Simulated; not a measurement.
# How the conductance of TiC/MgO/NbB2 changes with thickness, part 2 of 6

Aim: the conductance of TiC/MgO/NbB2 junctions as the barrier thickens. The lower electrode is TiC rock salt(111), the upper one NbB2 AlB2(0001); the barrier is MgO rock salt(111) (Mg and Mg faces). In the first transport cell, after relaxation, the nearest pair of electrode and barrier is Ti–Mg at 3.23 Å, at a slant, at the lower face and Nb–Mg at 3.15 Å, at a slant, at the upper one. All share a net of side 3.062 Å, which strains the lower electrode by +0.0 %, the upper one by -1.5 % and the barrier by +1.9 %, against typed lattice constants near PBE's. The first steps treat the bulk electrodes alone.

PBE DFT, plane waves, PAW files (the session's first sound run).

So far: Starting point; Layer spacing of the electrode, 6 atoms, electrode TiC rock salt(111); The strained electrode, 3 atoms, electrode NbB2 AlB2(0001).

## (4) Relaxing the interfaces

System of this step: TiC/MgO/NbB2. The cell holds 17 atoms: 2 C, 2 Ti, 4 Mg, 3 O, 2 Nb and 4 B. Cell: a = 3.062 Å, b = 3.062 Å, c = 37.092 Å, α = 90.0°, β = 90.0°, γ = 120.0°. Vacuum lies along c.

The starting distances are typed guesses, too rough for a quantity that is exponential in distance. A short slab in vacuum serves: only the barrier and the layers next to it are taken over, and later cells can add or drop layers in the barrier's middle. The dipole correction removes the field that unlike faces would set up across the vacuum.

The input, input.yaml:

```yaml
crystal:
  lattice:
    - [3.062, 0.0, 0.0]
    - [-1.531, 2.6517697864, 0.0]
    - [0.0, 0.0, 37.0915025433]
  atoms:
    - { symbol: C, position: [0.0, 0.0, 0.2156828236] }
    - { symbol: Ti, position: [0.33333333, 0.66666667, 0.2493805224] }
    - { symbol: C, position: [0.66666667, 0.33333333, 0.2830782212] }
    - { symbol: Ti, position: [0.0, 0.0, 0.3167759199] }
    - { symbol: Mg, position: [0.33333333, 0.66666667, 0.3841137863] }
    - { symbol: O, position: [0.66666667, 0.33333333, 0.4167530265] }
    - { symbol: Mg, position: [0.0, 0.0, 0.4493922667] }
    - { symbol: O, position: [0.33333333, 0.66666667, 0.4820315069] }
    - { symbol: Mg, position: [0.66666667, 0.33333333, 0.5146707472] }
    - { symbol: O, position: [0.0, 0.0, 0.5473099874] }
    - { symbol: Mg, position: [0.33333333, 0.66666667, 0.5799492276] }
    - { symbol: Nb, position: [0.66666667, 0.33333333, 0.648604065] }
    - { symbol: B, position: [0.0, 0.0, 0.6938417688] }
    - { symbol: B, position: [0.33333333, 0.66666667, 0.6938417688] }
    - { symbol: Nb, position: [0.66666667, 0.33333333, 0.7390794726] }
    - { symbol: B, position: [0.0, 0.0, 0.7843171764] }
    - { symbol: B, position: [0.33333333, 0.66666667, 0.7843171764] }
kpoints:
  mp_grid: { grid: [8, 8, 1] }
scf:
  occupations: { method: fermi_dirac, width: 0.1 }
  max_iter: 150
hamiltonian:
  xc: pbe
efield:
  axis: 3
  dipole_correction: true
relax:
  f_tol: 0.04
  max_steps: 60
output:
  forces: true
```

Command:

```sh
$ dft run input.yaml --threads 4 --pin off --max-ram 18432MiB --backend cpu --events-out ev --progress --plain --runs-dir out
```

Numbers of over 12 decimals in the logs are rounded to 6 here.

What it wrote:

```text
[...]
Crystal: 17 atoms, lattice volume = 301.173 Å³
Basis set: ecut = 420 eV, 5871 PW (Γ), exchange–correlation on 48×48×500 points (8 copies of the dense FFT grid, shifted against one another)
Bands: 81, of which v1, the nominal top of the filled ones, is band 64 counted from 1 (63 counted from 0)
Symmetry: 6 space group operations
[...]
k-points: 10 of 64 (time reversal used)
[...]
SCF iter   1: F=—  HF=-24635.577024 eV  |F-HF|=—  |Δ(HF+E_count)|=         —  Δρ=5.60e-3  dr2=1.88e0  ethr=1.77e-3  p=0.048 e·Å  D=2.87e-2 V/Å  ΔV_dip=-1.06 eV  dr2_dipole=7.20e-1  V_vac-E_F(+/−)=6.04/7.10 eV  ⟨swp⟩=9.7  Hψ=4066  notcnv=0  defer=9
efield: sawtooth ramp at fractional position 0.9500 (placed from the atoms, in the widest stretch of the axis that holds none; the zero of the levels goes with the place), width 0.1000; the density the first Hamiltonian is built on has a dipole p = 0.048 e·Å; the dipole correction subtracts the counter field D = 2.87e-2 V/Å, which shifts the + side's vacuum level by -1.06 eV against the − side's; the planar-averaged density in the ramp window peaks in size at 1.1e-4 e/Å³
[...]
SCF iter   2: F=—  HF=-24635.544157 eV  |F-HF|=—  |Δ(HF+E_count)|=   3.29e-2  Δρ=2.22e-3  dr2=6.08e-2  ethr=1.46e-3  p=0.021 e·Å  D=1.27e-2 V/Å  ΔV_dip=-0.47 eV  dr2_dipole=4.23e-2  V_vac-E_F(+/−)=6.28/6.75 eV  ⟨swp⟩=2.0  Hψ=962  notcnv=0  defer=13
[...]
SCF iter   7: F=-24635.539951 eV  HF=-24635.539975 eV  |F-HF|=2.41e-5  |Δ(HF+E_count)|=   1.29e-6  Δρ=3.91e-5  dr2=1.95e-5  ethr=3.12e-8  p=0.022 e·Å  D=1.30e-2 V/Å  ΔV_dip=-0.48 eV  dr2_dipole=8.28e-6  V_vac-E_F(+/−)=6.27/6.75 eV  ⟨swp⟩=3.9  Hψ=3027  notcnv=0
SCF 1 converged in 7 iterations: F = -24635.539951 eV  dr2 = 1.95e-5
[...]
relax step   1: F+E_penalty+E_count = -24635.53995094 eV  Δ(F+E_penalty+E_count) = +0.000e0 eV  max|allowed force component| = 1.926e0 eV/Å  Δτ_max = 0.0000 Å  (7 SCF iters, dr2 threshold 4.00e-5 eV, accepted)
[...]
SCF iter   1: F=—  HF=-24636.128903 eV  |F-HF|=—  |Δ(HF+E_count)|=         —  Δρ=1.97e-2  dr2=2.68e1  ethr=3.10e-3  p=0.022 e·Å  D=1.30e-2 V/Å  ΔV_dip=-0.48 eV  dr2_dipole=2.06e1  V_vac-E_F(+/−)=6.40/6.88 eV  ⟨swp⟩=4.9  Hψ=2070  notcnv=0  defer=11
efield: sawtooth ramp at fractional position 0.9500 (handed on by an earlier solve), width 0.1000; the density the first Hamiltonian is built on has a dipole p = 0.022 e·Å; the dipole correction subtracts the counter field D = 1.30e-2 V/Å, which shifts the + side's vacuum level by -0.48 eV against the − side's; the planar-averaged density in the ramp window peaks in size at 2.1e-6 e/Å³
[...]
SCF iter   2: F=—  HF=-24635.854721 eV  |F-HF|=—  |Δ(HF+E_count)|=   2.74e-1  Δρ=5.09e-3  dr2=2.67e0  ethr=3.10e-3  p=0.035 e·Å  D=2.10e-2 V/Å  ΔV_dip=-0.78 eV  dr2_dipole=2.05e0  V_vac-E_F(+/−)=6.11/6.89 eV  ⟨swp⟩=2.0  Hψ=1054  notcnv=0  defer=26
[...]
SCF iter   9: F=-24635.827236 eV  HF=-24635.827241 eV  |F-HF|=5.21e-6  |Δ(HF+E_count)|=   1.30e-6  Δρ=4.53e-5  dr2=1.02e-5  ethr=3.57e-8  p=0.026 e·Å  D=1.56e-2 V/Å  ΔV_dip=-0.58 eV  dr2_dipole=3.35e-8  V_vac-E_F(+/−)=6.22/6.80 eV  ⟨swp⟩=4.0  Hψ=1971  notcnv=0
SCF 2 converged in 9 iterations: F = -24635.827236 eV  dr2 = 1.02e-5
[...]
relax step   2: F+E_penalty+E_count = -24635.82723593 eV  Δ(F+E_penalty+E_count) = -2.873e-1 eV  max|allowed force component| = 1.548e0 eV/Å  Δτ_max = 0.1941 Å  (9 SCF iters, dr2 threshold 1.00e-4 eV, accepted)
[...]
SCF iter   8: F=-24635.931595 eV  HF=-24635.931617 eV  |F-HF|=2.25e-5  |Δ(HF+E_count)|=   1.95e-6  Δρ=6.22e-5  dr2=2.88e-5  ethr=6.53e-8  p=0.029 e·Å  D=1.73e-2 V/Å  ΔV_dip=-0.64 eV  dr2_dipole=3.20e-7  V_vac-E_F(+/−)=6.23/6.87 eV  ⟨swp⟩=4.0  Hψ=2136  notcnv=0
SCF 3 converged in 8 iterations: F = -24635.931595 eV  dr2 = 2.88e-5
relax step   3: F+E_penalty+E_count = -24635.93159477 eV  Δ(F+E_penalty+E_count) = -1.044e-1 eV  max|allowed force component| = 1.149e0 eV/Å  Δτ_max = 0.1115 Å  (8 SCF iters, dr2 threshold 1.00e-4 eV, accepted)
[...]
relax step   4: F+E_penalty+E_count = -24636.01333848 eV  Δ(F+E_penalty+E_count) = -8.174e-2 eV  max|allowed force component| = 5.168e-1 eV/Å  Δτ_max = 0.1109 Å  (9 SCF iters, dr2 threshold 1.00e-4 eV, accepted)
[...]
relax step   5: F+E_penalty+E_count = -24636.03126605 eV  Δ(F+E_penalty+E_count) = -1.793e-2 eV  max|allowed force component| = 5.364e-1 eV/Å  Δτ_max = 0.1471 Å  (8 SCF iters, dr2 threshold 5.40e-5 eV, accepted)
[...]
relax step   6: F+E_penalty+E_count = -24636.05338321 eV  Δ(F+E_penalty+E_count) = -2.212e-2 eV  max|allowed force component| = 1.810e-1 eV/Å  Δτ_max = 0.0656 Å  (8 SCF iters, dr2 threshold 5.82e-5 eV, accepted)
[...]
relax step   7: F+E_penalty+E_count = -24636.05543828 eV  Δ(F+E_penalty+E_count) = -2.055e-3 eV  max|allowed force component| = 1.253e-2 eV/Å  Δτ_max = 0.0116 Å  (7 SCF iters, dr2 threshold 3.73e-6 eV, accepted)
[...]
SCF iter   4: F=-24636.055440 eV  HF=-24636.055440 eV  |F-HF|=1.93e-8  |Δ(HF+E_count)|=   2.43e-7  Δρ=5.38e-6  dr2=8.44e-8  ethr=7.81e-11  p=0.021 e·Å  D=1.24e-2 V/Å  ΔV_dip=-0.46 eV  dr2_dipole=2.29e-9  V_vac-E_F(+/−)=6.23/6.69 eV  ⟨swp⟩=3.6  Hψ=3356  notcnv=0
SCF 8 converged in 4 iterations: F = -24636.055440 eV  dr2 = 8.44e-8
relax step   8: F+E_penalty+E_count = -24636.05544024 eV  Δ(F+E_penalty+E_count) = -1.957e-6 eV  max|allowed force component| = 1.242e-2 eV/Å  Δτ_max = 0.0000 Å  (4 SCF iters, accepted)
SCF converged after 4 iterations
Free energy (F): -24636.055440 eV
[...]
Internal energy: -24635.788354 eV  (E = F + TS)
E sigma→0 (E₀):  -24635.921897 eV
Entropy (-TS):   -0.267086 eV (-15.711 meV/atom)
Fermi energy:    5.126094 eV
Dipole field:    D = 0.012491 V/Å  (p = 0.020790 e·Å, saw-weighted, corrected)
Work function:   Φ+ = 6.2268 eV   Φ− = 6.6901 eV
Levels:          The Fermi level and band energies are counted from a zero that moves with the ramp; work functions are not
[...]
--- Forces (eV/Å), atoms counted from 1 ---
  atom   1  C      0.00000000    -0.00000000     0.00474083
  atom   2  Ti     0.00000000    -0.00000000    -0.01242678
  atom   3  C     -0.00000000     0.00000000    -0.00052063
  atom   4  Ti     0.00000000    -0.00000000     0.00545973
  atom   5  Mg    -0.00000000     0.00000000     0.00133079
  atom   6  O     -0.00000000     0.00000000     0.00016771
  atom   7  Mg    -0.00000000     0.00000000     0.00561926
  atom   8  O     -0.00000000     0.00000000    -0.00309248
  atom   9  Mg    -0.00000000     0.00000000     0.00001574
  atom  10  O      0.00000000    -0.00000000     0.00256357
  atom  11  Mg     0.00000000    -0.00000000    -0.00400066
  atom  12  Nb    -0.00000000     0.00000000    -0.00479601
  atom  13  B     -0.00000000     0.00000000     0.00366407
  atom  14  B      0.00000000    -0.00000000     0.00392987
  atom  15  Nb    -0.00000000     0.00000000    -0.00099174
  atom  16  B     -0.00000000     0.00000000    -0.00096257
  atom  17  B      0.00000000    -0.00000000    -0.00084624
  max |Σ_I F_I| component: 1.46e-4 eV/Å
--- Relaxed structure (8 steps of the walk, 8 accepted, 0 SCFs on fresh bases) ---
  F+E_penalty+E_count = -24636.05544024 eV   max|allowed force component| = 1.242e-2 eV/Å
  atoms:
    - { symbol: C, position: [-2.0836554988463126e-18, 2.6827188085110704e-17, 0.218990] }
    - { symbol: Ti, position: [0.333333, 0.666667, 0.243013] }
    - { symbol: C, position: [0.666667, 0.333333, 0.283935] }
    - { symbol: Ti, position: [-1.6002556669750333e-17, 2.6827188085111403e-17, 0.309733] }
    - { symbol: Mg, position: [0.333333, 0.666667, 0.382698] }
    - { symbol: O, position: [0.666667, 0.333333, 0.416441] }
    - { symbol: Mg, position: [-6.378776307729231e-18, 2.6827188085112106e-17, 0.449505] }
    - { symbol: O, position: [0.333333, 0.666667, 0.482185] }
    - { symbol: Mg, position: [0.666667, 0.333333, 0.515340] }
    - { symbol: O, position: [-5.70867589225892e-18, 2.6827188085112167e-17, 0.547921] }
    - { symbol: Mg, position: [0.333333, 0.666667, 0.582094] }
    - { symbol: Nb, position: [0.666667, 0.333333, 0.652468] }
    - { symbol: B, position: [-5.145415428222563e-18, 2.682718808511218e-17, 0.694872] }
    - { symbol: B, position: [0.333333, 0.666667, 0.694913] }
    - { symbol: Nb, position: [0.666667, 0.333333, 0.740106] }
    - { symbol: B, position: [-6.326919915551786e-18, 2.682718808511219e-17, 0.784469] }
    - { symbol: B, position: [0.333333, 0.666667, 0.784457] }
```

Elapsed: 39 s, on 4 threads of Arm Neoverse V2, shared host; peak memory 0.93 GiB.

This run has no spin polarisation, although Ti can carry a moment.

Relaxation path:

| step | energy less that of the first step (eV) | largest force component (eV/Å) |
| --- | --- | --- |
| 1 | 0.0000 | 1.9260 |
| 2 | -0.2873 | 1.5477 |
| 3 | -0.3916 | 1.1492 |
| 4 | -0.4734 | 0.5168 |
| 5 | -0.4913 | 0.5364 |
| 6 | -0.5134 | 0.1810 |
| 7 | -0.5155 | 0.0125 |
| 8 | -0.5155 | 0.0124 |

The run keeps the 6 symmetry operations that it works with, so distortions that break them were not tested.

The atoms that moved most (Å):

| atom | dx | dy | dz | length |
| --- | --- | --- | --- | --- |
| Ti4 | 0.000 | 0.000 | -0.261 | 0.261 |
| Ti2 | 0.000 | 0.000 | -0.236 | 0.236 |
| Nb12 | 0.000 | 0.000 | 0.143 | 0.143 |
| C1 | 0.000 | 0.000 | 0.123 | 0.123 |
| Mg11 | 0.000 | 0.000 | 0.080 | 0.080 |
| Mg5 | 0.000 | 0.000 | -0.053 | 0.053 |
| B14 | 0.000 | 0.000 | 0.040 | 0.040 |
| B13 | 0.000 | 0.000 | 0.038 | 0.038 |

Numbers from this step:

```yaml
free_energy: -24636.0554 eV
fermi_energy: 5.126 eV
work_function_upper_face: 6.227 eV
work_function_lower_face: 6.690 eV
dipole_moment: 0.02079 e·Å
dipole_field: 0.01249 V/Å
```

The largest force component on a free atom ends at 0.012 eV/Å. The work functions of the outer faces are 6.69 and 6.23 eV.

(Part 2 of 6 ends here.)

[Logs are printed without paths, hosts, clocks, repeated set-up lines and the standing remarks that a program may print on its own settings, such as how far it seeks lower states.]

[Hosts, paths, dates, database ids (printed as entryN), source tags and the programs' standing remarks are cut or masked in the printed files.]
